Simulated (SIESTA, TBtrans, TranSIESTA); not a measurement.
# 1 layer of Cu in Pt(100), on the host's in-plane sites: electron transport, first of a series, part 4 of 4

Aim: the trend of the conductance over a series that starts from 1 layer of Cu in Pt(100), on the host's in-plane sites. The current runs along the third cell vector; the first and last atoms are layers of the leads.

SIESTA 5.4.2, TranSIESTA 5.4.2 and TBtrans 5.4.2; LDA, numerical atomic orbitals (SZP), PseudoDojo norm-conserving files converted to PSML; Green functions with half-infinite leads (the session's first sound run).

So far, conductance (G₀): step 4 (T(E) at 0 V, 14 atoms, case layers 1) 1.10; step 6 (2 layers of Cu in Pt(100), on the host's in-plane sites, case …) 0.700; step 8 (16 atoms, case layers 3) 0.697; step 10 (16 atoms, case layers 4) 0.703; step 12 (18 atoms, case layers 5) 0.697.

## Step 13: The junction at zero bias, 18 atoms, case layers 6

This step: LDA, numerical atomic orbitals (SZP), PseudoDojo norm-conserving files converted to PSML; open system by non-equilibrium Green functions (TranSIESTA 5.4.2).

System of this step: 6 layers of Cu in Pt(100), on the host's in-plane sites. The cell holds 18 atoms: 12 Pt and 6 Cu. Cell: a = 2.807 Å, b = 2.807 Å, c = 33.000 Å, α = 90.0°, β = 90.0°, γ = 90.0°. Regions: left electrode layer, 4 atoms (4 Pt); scattering region, 10 atoms (4 Pt and 6 Cu); right electrode layer, 4 atoms (4 Pt). The structure's axis is c.

Changed here: layers 6.

Input file DEV.fdf:

```
SystemLabel DEV
NumberOfAtoms 18
NumberOfSpecies 2
%block ChemicalSpeciesLabel
  1 78 Pt
  2 29 Cu
%endblock ChemicalSpeciesLabel
LatticeConstant 1.0 Ang
%block LatticeVectors
  2.807214 0.000000 0.000000
  0.000000 2.807214 0.000000
  0.000000 0.000000 33.000036
%endblock LatticeVectors
AtomicCoordinatesFormat Ang
%block AtomicCoordinatesAndAtomicSpecies
  0.000000 0.000000 0.992500 1
  1.403607 1.403607 2.977500 1
  0.000000 0.000000 4.962500 1
  1.403607 1.403607 6.947500 1
  0.000000 0.000000 8.932500 1
  1.403607 1.403607 10.917500 1
  0.000000 0.000000 12.675003 2
  1.403607 1.403607 14.205009 2
  0.000000 0.000000 15.735015 2
  1.403607 1.403607 17.265021 2
  0.000000 0.000000 18.795027 2
  1.403607 1.403607 20.325033 2
  0.000000 0.000000 22.082536 1
  1.403607 1.403607 24.067536 1
  0.000000 0.000000 26.052536 1
  1.403607 1.403607 28.037536 1
  0.000000 0.000000 30.022536 1
  1.403607 1.403607 32.007536 1
%endblock AtomicCoordinatesAndAtomicSpecies
XC.Functional LDA
XC.Authors PW92
PAO.BasisSize SZP
PAO.EnergyShift 0.01 Ry
PAO.SplitNorm 0.15
Mesh.Cutoff 300 Ry
ElectronicTemperature 300 K
Spin non-polarized
MaxSCFIterations 200
SCF.MustConverge true
SCF.DM.Tolerance 0.002
SCF.H.Tolerance 0.03 eV
TS.SCF.DM.Tolerance 0.0001
TS.SCF.H.Tolerance 2.205e-04 Ry
SCF.Mixer.Method Pulay
SCF.Mixer.Weight 0.05
SCF.Mixer.History 10
WriteMullikenPop 1
%block kgrid.MonkhorstPack
  10 0 0 0.0
  0 10 0 0.0
  0 0 2 0.0
%endblock kgrid.MonkhorstPack
%block TS.Elecs
  Left
  Right
%endblock TS.Elecs
%block TS.Elec.Left
  HS ELEC.TSHS
  DM-init bulk
  chemical-potential Left
  semi-inf-direction -A3
  electrode-position 1
  bulk true
  Eta 0.0001 eV
  Out-of-core true
  tbt.Out-of-core false
%endblock TS.Elec.Left
%block TS.Elec.Right
  HS ELEC.TSHS
  DM-init bulk
  chemical-potential Right
  semi-inf-direction +A3
  electrode-position end -1
  bulk true
  Eta 0.0001 eV
  Out-of-core true
  tbt.Out-of-core false
%endblock TS.Elec.Right
%block TS.ChemPots
  Left
  Right
%endblock TS.ChemPots
%block TS.ChemPot.Left
  mu V/2
  contour.eq
    begin
      C-Left
      T-Left
    end
%endblock TS.ChemPot.Left
%block TS.Contour.C-Left
  part circle
  from -130.0 eV + V/2 to -10 kT + V/2
  points 40
  method g-legendre
%endblock TS.Contour.C-Left
%block TS.Contour.T-Left
  part tail
  from prev to inf
  points 10
  method g-fermi
%endblock TS.Contour.T-Left
%block TS.ChemPot.Right
  mu -V/2
  contour.eq
    begin
      C-Right
      T-Right
    end
%endblock TS.ChemPot.Right
%block TS.Contour.C-Right
  part circle
  from -130.0 eV - V/2 to -10 kT - V/2
  points 40
  method g-legendre
%endblock TS.Contour.C-Right
%block TS.Contour.T-Right
  part tail
  from prev to inf
  points 10
  method g-fermi
%endblock TS.Contour.T-Right
TS.Elecs.Neglect.Principal true
TS.Contours.Eq.Pole 2.5 eV
%block TS.Contours.nEq
  neq
%endblock TS.Contours.nEq
%block TS.Contour.nEq.neq
  part line
  from -|V|/2 - 5 kT to |V|/2 + 5 kT
  delta 0.02 eV
  method mid-rule
%endblock TS.Contour.nEq.neq
Diag.ParallelOverK true
SaveElectrostaticPotential true
DM.UseSaveDM true
SolutionMethod transiesta
TS.Voltage 0 eV
TS.SCF.dQ.Converge false
TS.Contours.nEq.Eta 0.005 eV
```

The run is started by

```sh
OMP_NUM_THREADS=1 mpirun -n 4 siesta DEV.fdf > s5.scf0.out
```

The log of the run:

```text
[...]
initatomlists: Number of atoms, orbitals, and projectors:     18   234   492
siesta: k-grid: Number of k-points = 116
ts: Voltage                                         =    0.0000 Volts
Attempting to read DM, EDM from TSDE file... Failed...
Attempting to read DM from file... Failed...
InitMesh: MESH = 30 x 30 x 360 = 324000
[...]
iscf     Eharris(eV)        E_KS(eV)     FreeEng(eV)     dDmax    Ef(eV) dHmax(eV)
[...]
ts-scf:   11   -83332.953593   -83333.006369   -83333.006369  0.001063 -3.256172  0.287632
[...]
ts-scf:   13   -83333.024219   -83333.030626   -83333.030626  0.000228 -3.256172  0.004181
ts-q:   185.238    71.229     0.767    71.229     0.767  0.114E-03
ts-scf:   14   -83333.029930   -83333.030289   -83333.030289  0.000012 -3.256172  0.002941
[...]
SCF Convergence by DM+H criterion
max |DM_out - DM_in|         :     0.0000123789
max |H_out - H_in|      (eV) :     0.0029414183
     Q(TS) - Q(dev)          :     0.0001140882
SCF cycle converged after 14 iterations
Total charge                  [Q]  :    330.00011
Excess charge                [dQ]  :  1.14088E-04
siesta:         Total =  -73581.637866
siesta:         Fermi =      -3.256172
Job completed
```

It took 2.3 min on 4 MPI ranks of Arm Neoverse V1, shared host; peak memory 0.84 GiB.

The open region is not held to a fixed charge; it ends 1.1e-4 electron over neutrality, which is small.

## Step 14: T(E) at 0 V, 18 atoms, case layers 6

This step: LDA, numerical atomic orbitals (SZP), PseudoDojo norm-conserving files converted to PSML; open system by non-equilibrium Green functions (TBtrans 5.4.2).

Input file TBT.fdf:

```
TS.Voltage 0 eV
%block TBT.k
  18 0 0 0.0
  0 18 0 0.0
  0 0 1 0.0
%endblock TBT.k
%block TBT.Contour.line
  from -1.02 eV to 1.02 eV
  delta 0.04 eV
  method mid-rule
%endblock TBT.Contour.line
TBT.T.Bulk true
TBT.DOS.Gf true
TBT.T.Eig 0
TBT.Elecs.Eta 0.0001 eV
%include DEV.fdf
```

The run is started by

```sh
OMP_NUM_THREADS=1 mpirun -n 4 tbtrans TBT.fdf > s5.tbt0.out
```

The log of the run:

```text
[set-up: chosen lines alone; mixer, timer, moment and ruler lines and repeats of a warning are left out throughout]
                           *  WELCOME TO TBtrans  *
reinit: Reading from file TBT.fdf
reinit: System Label: DEV
tbt: Number of transport k-points = 164
tbt: Electronic temperature (reference)             =  300.0000 K
tbt: No applied bias
tbt:           >> Electrodes <<
tbt: >> Left
tbt:   Chemical shift                               =    0.000000 eV
tbt:   Electronic temperature                       =  300.000000 K
[...]
tbt:   Electronic temperature                       =  300.000000 K
tbt:   Electrode self-energy imaginary Eta          =  0.1000E-03 eV
ts:              >> TBtrans contour <<
 Left principal cell is perfect!
 Right principal cell is perfect!
Region (10): [A]-device
  [ 5 -- 14 ]
  [ 1 -- 4 ]
  [ 5 -- 8 ]
  [ 15 -- 18 ]
  [ 11 -- 14 ]
Region (4): [TRI] device region
tbt: [memory] sum of electrode and sparse: 4.117 MB
tbt: Estimated file size of DEV.TBT.nc: 7.571 MB
[...]
Currents (ensure entire Fermi function window):
Left -> Right, V [V] / I [A]:  0.00000     V /  0.00000     A
Left -> Right, V [V] / P [W]:  0.00000     V /  0.00000     W
```

Wall time 43 s (4 MPI ranks); peak memory 0.21 GiB.

One spin. The transmission by energy, zero at the Fermi level:

energy (eV), transmission and a bar from the least value:
```
   -1.000      0.510 
   -0.920      0.544 ####
   -0.800      0.645 ################
   -0.720      0.689 #####################
   -0.600      0.673 ###################
   -0.520      0.652 ################
   -0.440      0.721 ########################
   -0.360      0.752 ############################
   -0.320      0.731 #########################
   -0.240      0.763 #############################
   -0.160      0.770 ##############################
   -0.040      0.680 ####################
    0.000      0.701 ######################
    0.040      0.715 ########################
    0.080      0.724 #########################
    0.160      0.683 ####################
    0.240      0.670 ##################
    0.320      0.669 ##################
    0.440      0.668 ##################
    0.520      0.665 ##################
    0.600      0.663 ##################
    0.720      0.646 ################
    0.800      0.663 ##################
    0.920      0.651 ################
    1.000      0.730 #########################
```

The conductance is 0.703 G0, 0.64 times that of the case layers 1. Per area that is a resistance of 0.00145 Ω µm², or 0.966 fΩ m² once the contact resistance of the lead's 2.118 channels (thermal mean) is taken off.

## Step 15: Side by side

The series side by side:

```tsv
case	conductance (G₀)
layers 1	1.103
layers 2	0.7002
layers 3	0.6971
layers 4	0.7025
layers 5	0.6966
layers 6	0.7031
```

The runs together. Table of transmission by energy, zero at the Fermi level:

```tsv
energy (eV)	layers 1	layers 2	layers 3	layers 4	layers 5	layers 6
-1.000	1.25	0.872	0.697	0.539	0.557	0.510
-0.920	1.34	0.897	0.724	0.632	0.637	0.544
-0.800	1.24	0.841	0.722	0.676	0.621	0.645
-0.680	1.25	0.804	0.699	0.660	0.654	0.679
-0.600	1.27	0.779	0.723	0.646	0.673	0.673
-0.520	1.31	0.746	0.753	0.659	0.709	0.652
-0.400	1.35	0.827	0.855	0.751	0.782	0.732
-0.280	1.35	0.791	0.805	0.723	0.744	0.721
-0.240	1.38	0.790	0.813	0.747	0.767	0.763
-0.200	1.33	0.773	0.776	0.743	0.738	0.746
-0.120	1.26	0.707	0.731	0.706	0.687	0.739
0.000	1.09	0.699	0.702	0.710	0.695	0.701
0.120	0.898	0.689	0.671	0.693	0.684	0.710
0.200	0.821	0.679	0.663	0.682	0.650	0.673
0.280	0.775	0.676	0.661	0.683	0.654	0.669
0.400	0.741	0.696	0.674	0.700	0.666	0.670
0.520	0.729	0.696	0.665	0.695	0.662	0.665
0.600	0.727	0.697	0.663	0.692	0.663	0.663
0.680	0.726	0.699	0.660	0.687	0.664	0.659
0.800	0.749	0.725	0.701	0.696	0.661	0.663
0.920	0.767	0.735	0.682	0.679	0.658	0.651
1.000	0.848	0.813	0.759	0.763	0.750	0.730
```

## Step 16: The series

This step: conductance over a series of junctions (SIESTA post-processed).

The members are gathered to read the trend.

Table of conductance by layers:

```tsv
layers	conductance (G0 = 2e²/h, a cell)
1.00	1.10
2.00	0.700
3.00	0.697
4.00	0.703
5.00	0.697
6.00	0.703
```

## Step 17: Results

| Quantity | Value |
| --- | --- |
| conductance, layers 1 | 1.10 G₀ |
| conductance, layers 6 | 0.703 G₀ |

The conductance goes from 1.10 to 0.703 G0 as the number of layers goes from 1 to 6, not monotonically: its largest value, 1.10 G0, lies at 1 and its least, 0.697 G0, at 5. In the case layers 1 the junction passes 52 % of what the lead's channels allow. The geometry stands as built, unrelaxed. The transverse mesh and the energy step were not refined, so the conductance is not shown to be converged. TranSIESTA warns that the electrodes have fewer than the 20 k-points along the current that it recommends. The film keeps the host's in-plane lattice and layer stacking, a strained phase that need not be stable. Spin-orbit coupling is left out. Of the session's 19 records, 5 are not shown: repeated electrode runs and relaxations, cycles of the same form as earlier ones, some side tests of settings, or summaries that rest on unsound runs.

[Logs are printed without paths, hosts, clocks, repeated set-up lines and the standing remarks that a program may print on its own settings, such as how far it seeks lower states.]

[Hosts, paths, dates, database ids (printed as entryN), source tags and the programs' standing remarks are cut or masked in the printed files.]

[The hand estimate by Mott's formula is printed only where it lies within 25 % of the full integral.]
